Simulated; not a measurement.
**CsH (rocksalt (001) film, 5 layers): the gap up the ladder of methods**

Aim: the gap of CsH (rocksalt (001) film, 5 layers) at several levels of theory on one structure, with the time that each takes.

Main program and level: unnamed code; density functionals, hybrids and G0W0, plane waves, PAW.

This is a report of a sequence of runs, with most program output left out.

**1. The starting structure**

The cell holds 10 atoms: 5 Cs and 5 H. Cell: a = 4.509 Å, b = 4.509 Å, c = 47.400 Å, α = 90.0°, β = 90.0°, γ = 90.0°. It derives from CsH. Vacuum lies along c.

The structure was relaxed with LDA (ions only). The runs that relaxed it are not among those shown. Spin-orbit coupling is left out unless a step names it. The Coulomb interaction is cut off across the vacuum.

The logs state that the PAW files were generated under PBE.

**2. LDA on the 4×4×1 mesh**

Levels along a band path and on the mesh show where this functional puts the band edges.

This step: DFT, LDA, plane waves, PAW; PAW set soft_1.

Contents of input.yaml:

```yaml
crystal:
  lattice:
    - [4.5085128368, 0.0, 0.0]
    - [0.0, 4.5085128368, 0.0]
    - [0.0, 0.0, 47.4]
  atoms:
    - { symbol: Cs, position: [0.0, 0.0, 0.3723029353] }
    - { symbol: H, position: [0.5, 0.5, 0.3735165359] }
    - { symbol: Cs, position: [0.5, 0.5, 0.4362594546] }
    - { symbol: H, position: [0.0, 0.0, 0.4354435434] }
    - { symbol: Cs, position: [0.0, 0.0, 0.5] }
    - { symbol: H, position: [0.5, 0.5, 0.5] }
    - { symbol: Cs, position: [0.5, 0.5, 0.5637405454] }
    - { symbol: H, position: [0.0, 0.0, 0.5645564566] }
    - { symbol: Cs, position: [0.0, 0.0, 0.6276970647] }
    - { symbol: H, position: [0.5, 0.5, 0.6264834641] }
  periodic: [true, true, false]
kpoints:
  mp_grid: { grid: [4, 4, 1] }
  band_path:
    path: [[0, 0, 0], [0.5, 0, 0], [0.5, 0.5, 0], [0, 0.5, 0], [0, 0, 0]]
    npoints: 10
hamiltonian:
  xc: lda
  pseudopotentials: { kind: paw, paw: { folder: soft_1 }, xc_functional: pbe }
scf:
  occupations: { method: fermi_dirac, width: 0.02 }
  n_extra_bands: 7
output:
  eigenvalues: true
  forces: true
  stress: true
  write_density: true
  write_potential: true
  elf: true
  volumetric_format: npy
```

Started as:

```
> dft run input.yaml --threads 2 --pin off --max-ram 92160MiB --backend cuda --events-out ev --progress --plain --runs-dir out --devices 1 --max-vram 13GiB
```

Run time: 11 s. Hardware: 1 × NVIDIA H100 80GB HBM3 (shared by 6 runs) with 2 threads of AMD EPYC 7R13 (Zen 3), shared host; peak memory 1.1 GiB; 14 s of CPU time.

Numbers from this step:

- filled bands: 25
- gap: 1.956 eV
- valence top at: X
- conduction bottom at: X
- least direct gap: 1.956 eV
- cell height: 47.40 Å
- thickness between outer atoms: 12.11 Å
- ionisation potential (top face): 3.315 eV
- electron affinity (top face): 1.359 eV

Over mesh and path the gap is 1.956 eV, direct, at k = (0.500, 0.000, 0.000). The program's warnings for this run: xc potential rough in thin density.

**3. LDA+SOC on the 4×4×1 mesh**

This run has two-component orbitals with spin-orbit coupling.

This step: DFT, LDA with spin-orbit coupling, plane waves, PAW; PAW set soft_1.

Changes to input.yaml since step 2:

```diff
@@ -20,10 +20,13 @@
   band_path:
-    path: [[0, 0, 0], [0.5, 0, 0], [0.5, 0.5, 0], [0, 0.5, 0], [0, 0, 0]]
-    npoints: 10
+    path: [[0.0, 0.0, 0.0], [0.5, 0.0, 0.0], [0.5, 0.5, 0.0], [0.0, 0.5, 0.0]]
+    npoints: 1
 hamiltonian:
   xc: lda
-  pseudopotentials: { kind: paw, paw: { folder: soft_1 }, xc_functional: pbe }
+  pseudopotentials: { kind: paw_fr, paw: { folder: soft_1 }, xc_functional: pbe }
 scf:
-  occupations: { method: fermi_dirac, width: 0.02 }
-  n_extra_bands: 7
+  occupations: { method: fixed }
+  n_extra_bands: 14
+magnetization:
+  noncollinear: true
+  spin_orbit: true
 output:
@@ -32,5 +35 @@
   stress: true
-  write_density: true
-  write_potential: true
-  elf: true
-  volumetric_format: npy
```

Run time: 9.5 s. Hardware: 1 × NVIDIA H100 80GB HBM3 (shared by 6 runs) with 2 threads; peak memory 1.2 GiB; 12 s of CPU time.

Numbers from this step:

```yaml
gap: 1.957 eV
valence_top_at: X
conduction_bottom_at: X
least_direct_gap: 1.957 eV
cell_height: 47.40 Å
thickness_between_outer_atoms: 12.11 Å
ionisation_potential_top_face: 3.315 eV
electron_affinity_top_face: 1.359 eV
```

Over mesh and listed points the gap is 1.957 eV, direct, at k = (0.500, 0.000, 0.000). LDA+SOC against LDA: 1.957 − 1.956 = +0.001 eV, with the same mesh, set of files (read in its fully relativistic form for the spin-orbit run) and cutoff, and both edges at the same k points. The spin-orbit run sees mesh and listed points alone, so its gap is an upper bound: the coupling can move an edge off these points, and the change over the zone, its sign included where it is small, is not known.

**4. HSE06 on the 4×4×1 mesh**

HSE06 mixes in a quarter of exact exchange at short range.

This step: DFT, HSE06, plane waves, PAW; PAW set soft_1.

Changes to input.yaml since step 3:

```diff
@@ -23,13 +23,12 @@
 hamiltonian:
-  xc: lda
-  pseudopotentials: { kind: paw_fr, paw: { folder: soft_1 }, xc_functional: pbe }
+  xc: hse06
+  pseudopotentials: { kind: paw, paw: { folder: soft_1 } }
 scf:
   occupations: { method: fixed }
-  n_extra_bands: 14
-magnetization:
-  noncollinear: true
-  spin_orbit: true
+  n_extra_bands: 7
 output:
   eigenvalues: true
-  forces: true
-  stress: true
+  write_density: true
+  write_potential: true
+  elf: true
+  volumetric_format: npy
```

It took 56 s on 1 × NVIDIA H100 80GB HBM3 (shared by 6 runs) with 2 threads; peak memory 1.9 GiB; 68 s of CPU time.

This step gave:

```yaml
gap: 3.223 eV
valence_top_at: X
conduction_bottom_at: Γ
least_direct_gap: 3.253 eV
ionisation_potential_top_face: 3.723 eV
electron_affinity_top_face: 0.5001 eV
exact_exchange_fraction: 0.25
```

Over mesh and listed points the gap is 3.223 eV, from k = (0.500, 0.000, 0.000) to k = Γ. The least direct gap found is 3.253 eV, at k = (0.500, 0.000, 0.000). HSE06 against LDA: 3.223 − 1.956 = +1.267 eV. Mesh, set of files and cutoff are the same, but the conduction bottom lies at another k point, so this need not be the shift of one pair of states. The program's warnings for this run: xc potential rough in thin density.

**5. G0W0@LDA, 4×4×1 mesh, 1146 empty bands, screening to 65 eV, PAW set soft_1 files**

G0W0 replaces the xc potential by a self-energy built once from the orbitals of the start. Levels are corrected in the window of bands that the input names, at points of the mesh.

This step: G0W0 on LDA, plane waves, PAW; PAW set soft_1.

Changes to input.yaml since step 4:

```diff
@@ -19,16 +19,13 @@
   mp_grid: { grid: [4, 4, 1] }
-  band_path:
-    path: [[0.0, 0.0, 0.0], [0.5, 0.0, 0.0], [0.5, 0.5, 0.0], [0.0, 0.5, 0.0]]
-    npoints: 1
 hamiltonian:
-  xc: hse06
-  pseudopotentials: { kind: paw, paw: { folder: soft_1 } }
+  xc: lda
+  pseudopotentials: { kind: paw, paw: { folder: soft_1 }, xc_functional: pbe }
 scf:
   occupations: { method: fixed }
-  n_extra_bands: 7
-output:
-  eigenvalues: true
-  write_density: true
-  write_potential: true
-  elf: true
-  volumetric_format: npy
+  convergence: { dr2_threshold: 1.0e-10 }
+gw:
+  n_empty_bands: 1146
+  ecut_chi: 65.0
+  qp_bands: [v3, c3]
+  qp_kpoints: band_edges
+  screening: { model: contour_deformation }
```

The job ended after 69 s (1 × NVIDIA H100 80GB HBM3 (shared by 6 runs) with 2 threads; peak memory 5.6 GiB).

This step gave:

- bands summed: 1171
- plane waves in the screening matrix: 1103
- G0W0 gap over the corrected points: 4.256 eV
- k of the valence top: 0, -0.5, 0
- k of the conduction bottom: 0, -0.5, 0
- starting gap on the mesh: 1.956 eV
- Z at the valence top: 0.7428
- Z at the conduction bottom: 0.8173
- least direct G0W0 gap over the corrected points: 4.256 eV

Over all 6 irreducible mesh points the G0W0 gap is 4.256 eV, direct, at k = (0.000, -0.500, 0.000). The LDA gap of this run on the mesh is 1.956 eV. The two states that bound the G0W0 gap lie that far apart at the start, so the correction of the gap is 4.256 − 1.956 = +2.300 eV. The program marks 1 of the 36 corrected levels as in doubt (energies apart), neither edge state among them.

**6. All levels together**

Each gap is the least one over the points named; times are wall times on shared hosts, not benchmarks. A G0W0 time includes the run's own self-consistent start. Runs with listed points see these and the mesh alone, so an edge that moves elsewhere is missed. Rows marked * are further runs, not shown as steps, whose inputs differ from the G0W0 step on the same start in the columns given; solver thresholds can differ too. Symmetry makes (0.500, 0.000, 0.000) and (0.000, -0.500, 0.000) one point.

```
    level   mesh       files, cutoff  bands summed, screening                         points  gap (eV)             valence top       conduction bottom  least direct gap (eV)   time
      LDA  4×4×1  soft_1 PAW, 420 eV                        -                  mesh and path     1.956   (0.500, 0.000, 0.000)   (0.500, 0.000, 0.000)                  1.956   11 s
  LDA+SOC  4×4×1  soft_1 PAW, 420 eV                        -         mesh and listed points     1.957   (0.500, 0.000, 0.000)   (0.500, 0.000, 0.000)                  1.957  9.5 s
    HSE06  4×4×1  soft_1 PAW, 420 eV                        -         mesh and listed points     3.223   (0.500, 0.000, 0.000)                       Γ                  3.253   56 s
G0W0@LDA*  4×4×1  soft_1 PAW, 420 eV               497, 36 eV  all 6 irreducible mesh points     4.134  (0.000, -0.500, 0.000)  (0.000, -0.500, 0.000)                  4.134   37 s
 G0W0@LDA  4×4×1  soft_1 PAW, 420 eV              1171, 65 eV  all 6 irreducible mesh points     4.256  (0.000, -0.500, 0.000)  (0.000, -0.500, 0.000)                  4.256   69 s
```

**7. Summary of results**

```yaml
lda_over_mesh_and_path: 1.956 eV
lda_soc_over_mesh_and_listed_points: 1.957 eV
hse06_over_mesh_and_listed_points: 3.223 eV
g0w0_lda_1171_bands_4x4x1_over_all_6_irreducible_mesh_points: 4.256 eV
known_limits: finite bands, screening cutoff and k mesh; no spin-orbit coupling in G0W0; screening cutoff under 40 eV in some runs
```

**Reading.** The rows run from 1.956 eV (LDA) to 4.256 eV (G0W0@LDA (1171 bands, 4×4×1)). They differ in bands and screening cutoff of G0W0 and the points over which the gap was sought as well as in level, so only pairs that share these are like for like. LDA+SOC against LDA: 1.957 − 1.956 = +0.001 eV, with the same mesh, set of files (read in its fully relativistic form for the spin-orbit run) and cutoff, and both edges at the same k points. The spin-orbit run sees mesh and listed points alone, so its gap is an upper bound: the coupling can move an edge off these points, and the change over the zone, its sign included where it is small, is not known. G0W0@LDA (1171 bands, 4×4×1) moves the gap of its own start on the mesh by 4.256 − 1.956 = +2.300 eV, between the same two levels. Both edges that LDA shows over mesh and path lie at k points where levels were corrected. Levels at other points were not corrected, so a lower G0W0 gap elsewhere in the zone is not ruled out. What spin-orbit coupling does to the G0W0 levels was not computed, so no sum with the G0W0 gap is formed. For G0W0@LDA: from 497 bands and 36 eV to 1171 bands and 65 eV the gap moves by 4.256 − 4.134 = +0.122 eV; bands and screening cutoff rise together, so their parts are not told apart. Two runs can't test a law of convergence, so the limit is not known. For G0W0@LDA (1171 bands, 4×4×1): the program marks 1 of the 36 corrected levels as in doubt (energies apart), neither edge state among them. The G0W0 runs are scalar-relativistic. No pair of G0W0 runs that differ in the mesh alone is shown (4×4×1 is a supercell whose nearest images lie 18 Å apart), so the error from the mesh is not known here. G0W0 is shown with one set of atomic data (soft_1 PAW), so the error from the files is not known here. A screening cutoff under 40 eV is crude: G0W0@LDA with 497 bands at 36 eV.

[Paths, hosts, dates, memory and timing lines, banners, echoed tables and standing remarks are left out of the program output.]

[Logs are printed without paths, hosts, clocks, repeated set-up lines and the standing remarks that a program may print on its own settings, such as how far it seeks lower states.]

[Runs of the session that timed out or met a known fault of the program may be left out.]

[Cells called generated may have been cut or substituted from an entry of the Crystallography Open Database or the Materials Project.]

[Hosts, paths, dates, database ids (printed as entryN), source tags and the programs' standing remarks are cut or masked in the printed files.]
